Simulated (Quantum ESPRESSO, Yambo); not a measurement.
# A GW chain in Yambo: GeS (puckered monolayer (GeS type)), part 2 of 3

Wanted: ground state, empty states, screening and self-energy for GeS (puckered monolayer (GeS type)).

Quantum ESPRESSO 7.5 and Yambo 5.3.0; PBE and many-body steps on it, plane waves. Known limits of the many-body steps: not at the basis limit; no spin-orbit coupling.

So far. Step 3 (Ground state): The gap is indirect, with the least direct gap 0.17 eV higher.

## (4) Bands along the symmetry lines

Level of this step: DFT, PBE, plane waves, norm-conserving pseudopotentials (Quantum ESPRESSO).

The cheap functional maps the bands first; the places of the edges decide which points the dearer methods must see.

File pw.in:

```
&control
  calculation = 'bands'
  prefix = 'x'
  outdir = 'o'
  pseudo_dir = 'pseudo'
/
&system
  ibrav = 0
  nat = 4
  ntyp = 2
  ecutwfc = 116.0
  nbnd = 34
  force_symmorphic = .true.
/
&electrons
  conv_thr = 1e-9
  electron_maxstep = 80
  diago_full_acc = .true.
  diago_thr_init = 5e-6
/
ATOMIC_SPECIES
  Ge 72.63 Ge.upf
  S 32.06 S.upf
CELL_PARAMETERS angstrom
  4.4582976740 0.0000000000 0.0000000000
  0.0000000000 3.6641674940 0.0000000000
  0.0000000000 0.0000000000 14.0000000000
ATOMIC_POSITIONS crystal
  Ge 0.1156622716 0.0000000000 0.5912361798
  S 0.4843377283 0.5000000000 0.5766555797
  Ge 0.6156622716 0.5000000000 0.4087631765
  S -0.0156622717 0.0000000000 0.4233437766
K_POINTS crystal
  33
  0.00000000 0.00000000 0.00000000 1
  0.06250000 0.00000000 0.00000000 1
  0.12500000 0.00000000 0.00000000 1
  0.18750000 0.00000000 0.00000000 1
  0.25000000 0.00000000 0.00000000 1
  0.31250000 0.00000000 0.00000000 1
  0.37500000 0.00000000 0.00000000 1
  0.43750000 0.00000000 0.00000000 1
  0.50000000 0.00000000 0.00000000 1
  0.50000000 0.06250000 0.00000000 1
  0.50000000 0.12500000 0.00000000 1
  0.50000000 0.18750000 0.00000000 1
  0.50000000 0.25000000 0.00000000 1
  0.50000000 0.31250000 0.00000000 1
  0.50000000 0.37500000 0.00000000 1
  0.50000000 0.43750000 0.00000000 1
  0.50000000 0.50000000 0.00000000 1
  0.43750000 0.50000000 0.00000000 1
  0.37500000 0.50000000 0.00000000 1
  0.31250000 0.50000000 0.00000000 1
  0.25000000 0.50000000 0.00000000 1
  0.18750000 0.50000000 0.00000000 1
  0.12500000 0.50000000 0.00000000 1
  0.06250000 0.50000000 0.00000000 1
  0.00000000 0.50000000 0.00000000 1
  0.00000000 0.43750000 0.00000000 1
  0.00000000 0.37500000 0.00000000 1
  0.00000000 0.31250000 0.00000000 1
  0.00000000 0.25000000 0.00000000 1
  0.00000000 0.18750000 0.00000000 1
  0.00000000 0.12500000 0.00000000 1
  0.00000000 0.06250000 0.00000000 1
  0.00000000 0.00000000 0.00000000 1
```

Launch:

```
$ OMP_NUM_THREADS=1 mpirun -n 8 pw.x -nk 8 -in pw.in > pw.out
```

Output:

```text
[banner, memory and clock lines left out]
Program PWSCF v.7.5 starts

     Atomic positions and unit cell read from directory:
     o/x.save/

     Message from routine setup:
     using ibrav=0 with symmetry is DISCOURAGED, use correct ibrav instead

     G-vector sticks info

     bravais-lattice index     =            0
     lattice parameter (alat)  =       8.4250  a.u.
     unit-cell volume          =    1543.3663 (a.u.)^3
     number of atoms/cell      =            4
     number of atomic types    =            2
     number of electrons       =        56.00
     number of Kohn-Sham states=           34
     kinetic-energy cutoff     =     116.0000  Ry
     charge density cutoff     =     464.0000  Ry
     Exchange-correlation= PBE
                           (   1   4   3   4   0   0   0)

     celldm(1)=   8.424962  celldm(2)=   0.000000  celldm(3)=   0.000000
     celldm(4)=   0.000000  celldm(5)=   0.000000  celldm(6)=   0.000000

     crystal axes: (cart. coord. in units of alat)
               a(1) = (   1.000000   0.000000   0.000000 )
               a(2) = (   0.000000   0.821876   0.000000 )
               a(3) = (   0.000000   0.000000   3.140212 )

     reciprocal axes: (cart. coord. in units 2 pi/alat)
               b(1) = (  1.000000  0.000000  0.000000 )
               b(2) = (  0.000000  1.216729  0.000000 )
               b(3) = (  0.000000  0.000000  0.318450 )
     Pseudo is Norm-conserving + core correction, Zval = 22.0
     Generated using ONCVPSP code by D. R. Hamann
     Using radial grid of 1560 points,  6 beta functions with:
     Pseudo is Norm-conserving + core correction, Zval =  6.0
     Generated using ONCVPSP code by D. R. Hamann
     Using radial grid of 1146 points,  6 beta functions with:
     Ge               22.00    72.63000     Ge( 1.00)
     S                 6.00    32.06000     S ( 1.00)

      2 Sym. Ops. (no inversion) found

   Cartesian axes

     site n.     atom                  positions (alat units)
         1        Ge     tau(   1) = (   0.1156623   0.0000000   1.8566070  )
         2        S      tau(   2) = (   0.4843377   0.4109380   1.8108208  )
         3        Ge     tau(   3) = (   0.6156623   0.4109380   1.2836030  )
         4        S      tau(   4) = (  -0.0156623   0.0000000   1.3293892  )

     number of k points=    33
                       cart. coord. in units 2pi/alat
        k(    1) = (   0.0000000   0.0000000   0.0000000), wk =   0.0606061
        k(    2) = (   0.0625000   0.0000000   0.0000000), wk =   0.0606061
        k(    3) = (   0.1250000   0.0000000   0.0000000), wk =   0.0606061
[...]
[... 21 further rows ...]
        k(   32) = (   0.0000000   0.0760455   0.0000000), wk =   0.0606061
        k(   33) = (   0.0000000   0.0000000   0.0000000), wk =   0.0606061

     Dense  grid:   260591 G-vectors     FFT dimensions: (  60,  48, 192)

     The potential is recalculated from file :
     o/x.save/charge-density

     Starting wfcs are   34 randomized atomic wfcs

     Band Structure Calculation

     End of band structure calculation

          k = 0.0000 0.0000 0.0000 ( 32589 PWs)   bands (ev):

  -163.5367-163.5366-110.6881-110.6881-110.6880-110.6880-110.6321-110.6321
   -24.4275 -24.4217 -24.4207 -24.4179 -24.3812 -24.3715 -24.3670 -24.3630
   -24.3529 -24.3476 -14.2022 -12.5178  -7.7769  -5.1517  -4.4065  -3.6753
    -3.0859  -1.7602  -1.7532  -0.3306   1.5857   2.6713   3.2719   4.0813
     4.1745   5.2560

          k = 0.0625 0.0000 0.0000 ( 32573 PWs)   bands (ev):

  -163.5367-163.5366-110.6881-110.6881-110.6880-110.6880-110.6321-110.6321
[...]
4.1178   5.2858

          k = 0.1250 0.0000 0.0000 ( 32567 PWs)   bands (ev):

  -163.5367-163.5366-110.6881-110.6881-110.6880-110.6880-110.6321-110.6321
[...]
4.1846   5.3734

[...]
k = 0.0000 0.0760 0.0000 ( 32561 PWs)   bands (ev):

  -163.5367-163.5366-110.6881-110.6881-110.6880-110.6880-110.6321-110.6321
[...]
4.1862   5.2947

          k = 0.0000 0.0000 0.0000 ( 32589 PWs)   bands (ev):

  -163.5367-163.5366-110.6881-110.6881-110.6880-110.6880-110.6321-110.6321
[...]
-24.3529 -24.3476 -14.2022 -12.5178  -7.7769  -5.1517  -4.4065  -3.6753
    -3.0859  -1.7602  -1.7532  -0.3306   1.5857   2.6713   3.2719   4.0813
     4.1745   5.5254

     XML data file, pseudopotentials, collected wavefunctions
```

The job ended after 24 s (8 MPI ranks of Arm Neoverse V2, shared host; peak memory 1.9 GiB; 3.1 min of CPU time).

This step gave:

| Quantity | Value |
| --- | --- |
| gap | 1.752 eV |
| k of the valence top | 0.375, 0, 0 |
| k of the conduction bottom | 0, 0.375, 0 |
| least direct gap | 1.916 eV |

The gap is 1.752 eV, +0.006 eV from the run before at this level.

Electronic bands along the path, in eV, zero at the top of the highest filled band:

| point | band 25 | band 26 | band 27 | band 28 | band 29 | band 30 | band 31 | band 32 |
| --- | --- | --- | --- | --- | --- | --- | --- | --- |
| Γ | -2.80 | -1.47 | -1.46 | -0.04 | 1.87 | 2.96 | 3.56 | 4.37 |
| halfway | -2.51 | -1.53 | -0.70 | -0.45 | 2.45 | 2.54 | 3.15 | 3.89 |
| X | -1.94 | -1.94 | -0.36 | -0.36 | 2.36 | 2.36 | 3.79 | 3.79 |
| halfway | -2.40 | -2.40 | -0.85 | -0.85 | 3.34 | 3.34 | 4.20 | 4.20 |
| S | -3.54 | -3.54 | -1.13 | -1.13 | 3.59 | 3.59 | 4.69 | 4.69 |
| halfway | -2.80 | -2.80 | -1.05 | -1.05 | 2.72 | 2.72 | 4.04 | 4.04 |
| Y | -2.14 | -2.14 | -0.98 | -0.98 | 1.96 | 1.96 | 2.90 | 2.90 |
| halfway | -2.81 | -1.99 | -0.98 | -0.37 | 2.27 | 2.38 | 3.63 | 3.70 |
| Γ | -2.80 | -1.47 | -1.46 | -0.04 | 1.87 | 2.96 | 3.56 | 4.37 |

## (5) Empty states on the mesh, 6×6×1 mesh, 92 bands

The sums over transitions need many empty states on a uniform mesh; this step solves for them.

File pw.in:

```
&control
  calculation = 'nscf'
  prefix = 'x'
  outdir = 'o'
  pseudo_dir = 'pseudo'
/
&system
  ibrav = 0
  nat = 4
  ntyp = 2
  ecutwfc = 116.0
  nbnd = 92
  force_symmorphic = .true.
/
&electrons
  conv_thr = 1e-9
  electron_maxstep = 80
  diago_full_acc = .true.
  diago_thr_init = 5e-6
/
ATOMIC_SPECIES
  Ge 72.63 Ge.upf
  S 32.06 S.upf
CELL_PARAMETERS angstrom
  4.4582976740 0.0000000000 0.0000000000
  0.0000000000 3.6641674940 0.0000000000
  0.0000000000 0.0000000000 14.0000000000
ATOMIC_POSITIONS crystal
  Ge 0.1156622716 0.0000000000 0.5912361798
  S 0.4843377283 0.5000000000 0.5766555797
  Ge 0.6156622716 0.5000000000 0.4087631765
  S -0.0156622717 0.0000000000 0.4233437766
K_POINTS automatic
  6 6 1 0 0 0
```

Launch:

```
$ OMP_NUM_THREADS=1 mpirun -n 8 pw.x -nk 4 -in pw.in > pw.out
```

Output:

```text
[banner, memory and clock lines left out]
Program PWSCF v.7.5 starts

     Atomic positions and unit cell read from directory:
     o/x.save/

     Message from routine setup:
     using ibrav=0 with symmetry is DISCOURAGED, use correct ibrav instead

     bravais-lattice index     =            0
     lattice parameter (alat)  =       8.4250  a.u.
     unit-cell volume          =    1543.3663 (a.u.)^3
     number of atoms/cell      =            4
     number of atomic types    =            2
     number of electrons       =        56.00
     number of Kohn-Sham states=           92
     kinetic-energy cutoff     =     116.0000  Ry
     charge density cutoff     =     464.0000  Ry
     Exchange-correlation= PBE
                           (   1   4   3   4   0   0   0)

     celldm(1)=   8.424962  celldm(2)=   0.000000  celldm(3)=   0.000000
     celldm(4)=   0.000000  celldm(5)=   0.000000  celldm(6)=   0.000000

     crystal axes: (cart. coord. in units of alat)
               a(1) = (   1.000000   0.000000   0.000000 )
               a(2) = (   0.000000   0.821876   0.000000 )
               a(3) = (   0.000000   0.000000   3.140212 )

     reciprocal axes: (cart. coord. in units 2 pi/alat)
               b(1) = (  1.000000  0.000000  0.000000 )
               b(2) = (  0.000000  1.216729  0.000000 )
               b(3) = (  0.000000  0.000000  0.318450 )
     Pseudo is Norm-conserving + core correction, Zval = 22.0
     Generated using ONCVPSP code by D. R. Hamann
     Using radial grid of 1560 points,  6 beta functions with:
     Pseudo is Norm-conserving + core correction, Zval =  6.0
     Generated using ONCVPSP code by D. R. Hamann
     Using radial grid of 1146 points,  6 beta functions with:
     Ge               22.00    72.63000     Ge( 1.00)
     S                 6.00    32.06000     S ( 1.00)

      2 Sym. Ops. (no inversion) found

   Cartesian axes

     site n.     atom                  positions (alat units)
         1        Ge     tau(   1) = (   0.1156623   0.0000000   1.8566070  )
         2        S      tau(   2) = (   0.4843377   0.4109380   1.8108208  )
         3        Ge     tau(   3) = (   0.6156623   0.4109380   1.2836030  )
         4        S      tau(   4) = (  -0.0156623   0.0000000   1.3293892  )

     number of k points=    16
                       cart. coord. in units 2pi/alat
        k(    1) = (   0.0000000   0.0000000   0.0000000), wk =   0.0555556
        k(    2) = (   0.0000000   0.2027881   0.0000000), wk =   0.1111111
        k(    3) = (   0.0000000   0.4055762   0.0000000), wk =   0.1111111
[...]
[... 4 further rows ...]
        k(   15) = (  -0.5000000   0.4055762   0.0000000), wk =   0.1111111
        k(   16) = (  -0.5000000  -0.6083643   0.0000000), wk =   0.0555556

     Dense  grid:   260591 G-vectors     FFT dimensions: (  60,  48, 192)

     The potential is recalculated from file :
     o/x.save/charge-density

     Starting wfcs are   34 randomized atomic wfcs +   58 random wfcs

     Band Structure Calculation

     End of band structure calculation

          k = 0.0000 0.0000 0.0000 ( 32589 PWs)   bands (ev):

  -163.5367-163.5366-110.6881-110.6881-110.6880-110.6880-110.6321-110.6321
   -24.4275 -24.4217 -24.4207 -24.4179 -24.3812 -24.3715 -24.3670 -24.3630
   -24.3529 -24.3476 -14.2022 -12.5178  -7.7769  -5.1517  -4.4065  -3.6753
    -3.0859  -1.7602  -1.7532  -0.3306   1.5857   2.6713   3.2719   4.0813
[...]
23.6865  23.7837  23.9396  24.2597

          k = 0.0000 0.2028 0.0000 ( 32542 PWs)   bands (ev):

  -163.5367-163.5366-110.6881-110.6881-110.6880-110.6880-110.6321-110.6321
[...]
23.5595  24.0198  24.0897  24.2342

          k = 0.0000 0.4056 0.0000 ( 32620 PWs)   bands (ev):

  -163.5367-163.5366-110.6881-110.6881-110.6880-110.6880-110.6321-110.6321
[...]
18.8442  19.0751  19.1052  19.5228  19.9720  20.1439  20.7102  20.8113
    21.1434  21.4243  21.9901  22.2047  22.5032  22.6600  23.1383  23.2537
    23.4277  23.4406  23.9384  24.2085

          k = 0.0000-0.6084 0.0000 ( 32620 PWs)   bands (ev):

     [... further k-points ...]

     highest occupied, lowest unoccupied level (ev):    -0.3306    1.5439

     XML data file, pseudopotentials, collected wavefunctions
```

The job ended after 48 s (8 MPI ranks; peak memory 1.7 GiB; 6.4 min of CPU time).

Numbers from this step:

```yaml
gap: 1.875 eV
k_of_the_valence_top: 0, 0, 0
k_of_the_conduction_bottom: 0, 0.3333, 0
least_direct_gap: 1.916 eV
k_points_computed: 16
lowest_point_of_the_top_converged_band_above_the_valence_top: 23.79 eV
```

On this mesh the gap is 1.875 eV. The earlier step found 1.745 eV, so this mesh misses an edge.

## (6) Conversion and set-up

This step: Yambo 5.3.0; conversion and set-up on PBE, plane waves, norm-conserving pseudopotentials.

The states are converted to the many-body program's format and the q mesh is built.

Launch:

```
$ (cd o/x.save; p2y > p2y.log; mv SAVE ../..); yambo > setup.log
```

Output:

```text
 Yambo, version 5.3.0

 [02] CORE Variables Setup
 =========================

  [02.01] Unit cells
  ==================

  Cell kind             :  Unknown
  Atoms in the cell     :  Ge  S
  number of Ge atoms    :  2
  number of S  atoms    :  2

  List of atomic masses
  Mass of Ge    :  72.63000
  Mass of S     :  32.06000

  List of atomic coordinates    : [cc]
  Ge1       :   0.97445   0.00000  15.64184  order 1
  Ge2       :   5.18693   3.46214  10.81431  order 3
  S1       :   4.08053   3.46214  15.25610  order 2
  S2       :  -0.13195   0.00000  11.20005  order 4

  Alat factors          :   8.42496   6.92427  26.45617 [a.u.]
  Direct lattice volume :   1543.37    [a.u.]
  Direct lattice vectors:  A[ 1 ]  A[ 2 ]  A[ 3 ]
   A[ 1 ]:  1.000000  0.000000  0.000000  [iru]
   8.424962  0.000000  0.000000  [cc]
   A[ 2 ]:  0.000000  1.000000  0.000000  [iru]
   0.000000  6.924273  0.000000  [cc]
   A[ 3 ]:  0.000000  0.000000  1.000000  [iru]
    0.00000   0.00000  26.45617  [cc]

  Recip. lattice volume :  0.160720 [a.u.]
  Recip. lattice vectors:  B[ 1 ]  B[ 2 ]  B[ 3 ]
   B[ 1 ]:  1.000000  0.000000  0.000000  [iku]
   0.745782  0.000000  0.000000  [cc]
   B[ 2 ]:  0.000000  1.000000  0.000000  [iku]
   0.000000  0.907414  0.000000  [cc]
   B[ 3 ]:  0.000000  0.000000  1.000000  [iku]
   0.000000  0.000000  0.237494  [cc]

  [02.02] Symmetries
  ==================

  Inversion symmetry    : yes
  Spatial inversion     : no
  Inversion index       :  3
  K-space Time-reversal : yes
  Magnetic symmetries   : no
  Time-reversal derived K-space symmetries:   3   4
  Group table correct   : yes
  Symmetries units      :  [cc]

   [S 1]:  1.000000  0.000000  0.000000  0.000000  1.000000  0.000000  0.000000  0.000000  1.000000
   [S 2]:  1.000000  0.000000  0.000000  0.000000 -1.000000  0.000000  0.000000  0.000000  1.000000
   [S*3]: -1.000000 -0.000000 -0.000000 -0.000000 -1.000000 -0.000000 -0.000000 -0.000000 -1.000000
   [S*4]: -1.000000 -0.000000 -0.000000 -0.000000  1.000000 -0.000000 -0.000000 -0.000000 -1.000000

  [02.03] Reciprocal space
  ========================

  nG shells         :   33951
  nG charge         :  260591
  nG WFs            :   38121
  nC WFs            :   32620
  G-vecs. in first 80 shells:  [ Number ]
    1   3   5   7   9  13  17  19  23
    25   29   33   37   41   43   51   55   63
    67   75   79   81   83   87   91   99  103
[...]
341   343   351   359   363   367   375   383
  ...
  Shell energy in first 80 shells:  [ mHa ]
[...]
2178.71      2216.61      2229.13      2284.34      2351.85      2376.13      2494.27      2494.71      2502.86
    2531.06      2539.34      2562.44      2615.67      2629.94      2662.06      2696.04      2756.67      2759.18
    2787.39      2820.17      2871.99      2905.97      2914.56      2917.29      2940.16      2942.76
  ...

  [02.04] K-grid lattice
[...]
K [15]         [rlu]: -0.500000  0.333333  0.000000
         WF components:   32518
  K [16]         [rlu]: -0.500000 -0.500000  0.000000
         WF components:   32572

  [02.05] Energies & Occupations
  ==============================

  [X] === General ===
  [X] Electronic Temperature                        :  0.000000  0.000000 [eV K]
  [X] Bosonic    Temperature                        :  0.000000  0.000000 [eV K]
  [X] Finite Temperature mode                       : no
  [X] El. density                                   :  0.24486E+24 [cm-3]
  [X] Fermi Level                                   : -0.330635 [eV]

  [X] === Gaps and Widths ===
  [X] Conduction Band Min                           :  1.874563 [eV]
  [X] Valence Band Max                              :  0.000000 [eV]
  [X] Filled Bands                                  :  28
  [X] Empty Bands                                   :   29   92
  [X] Direct Gap                                    :  1.916338 [eV]
  [X] Direct Gap localized at k                     :  1
  [X] Indirect Gap                                  :  1.874563 [eV]
  [X] Indirect Gap between kpts                     :  1  3
  [X] Last valence band width                       :  1.086881 [eV]
  [X] 1st conduction band width                     :  1.756516 [eV]

  E @ K [ 1]:  [eV]
  -163.2060 -163.2060 -110.3575 -110.3574 -110.3574 -110.3574 -110.3015 -110.3015
[...]
occ @ K [ 1]
[...]
E @ K [ 2]:  [eV]
[...]
occ @ K [ 2]
[...]
E @ K [ 3]:  [eV]
[...]
occ @ K [ 3]
[...]
E @ K [ 8]:  [eV]
[...]
occ @ K [ 8]
[...]
E @ K [ 9]:  [eV]
[...]
occ @ K [ 9]
[...]
E @ K [10]:  [eV]
[...]
occ @ K [10]
[...]
E @ K [11]:  [eV]
[...]
occ @ K [11]
[...]
E @ K [12]:  [eV]
[...]
occ @ K [12]
[...]
E @ K [13]:  [eV]
[...]
occ @ K [13]
[...]
E @ K [14]:  [eV]
[...]
occ @ K [14]
[...]
E @ K [15]:  [eV]
[...]
occ @ K [15]
[...]
E @ K [16]:  [eV]
[...]
occ @ K [16]
[...]
0.000000  0.000000  0.000000  0.000000  0.000000  0.000000  0.000000  0.000000
   0.000000  0.000000  0.000000  0.000000  0.000000  0.000000  0.000000  0.000000

 [03] Transferred momenta grid and indexing
 ==========================================

 IBZ Q-points                                      :  16
 BZ  Q-points                                      :   36

 K/Q-points units:
 rlu = crystal or reduced units; cc = cartesian coordinates; iku = interal k-units

 Q [ 1]         [rlu]:  0.000000  0.000000  0.000000
 Q [ 2]         [rlu]:  0.000000  0.166667  0.000000
 Q [ 3]         [rlu]:  0.000000  0.333333  0.000000
[...]
Q [ 8]         [rlu]:  0.166667 -0.500000  0.000000
 Q [ 9]         [rlu]:  0.333333  0.000000  0.000000
 Q [10]         [rlu]:  0.333333  0.166667  0.000000
     [... 4 further rows ...]
 Q [15]         [rlu]: -0.500000  0.333333  0.000000
 Q [16]         [rlu]: -0.500000 -0.500000  0.000000

  [03.01] X indexes
  =================

   [03.01.01] Sigma indexes
   ========================

 [06] Game Over & Game summary
```

[end of part 2 of 3]

[Paths, hosts, dates, memory and timing lines, banners, echoed tables and standing remarks are left out of the program output.]

[Logs are printed without paths, hosts, clocks, repeated set-up lines and the standing remarks that a program may print on its own settings, such as how far it seeks lower states.]

[Runs of the session that timed out or met a known fault of the program may be left out.]

[Hosts, paths, dates, database ids (printed as entryN), source tags and the programs' standing remarks are cut or masked in the printed files.]
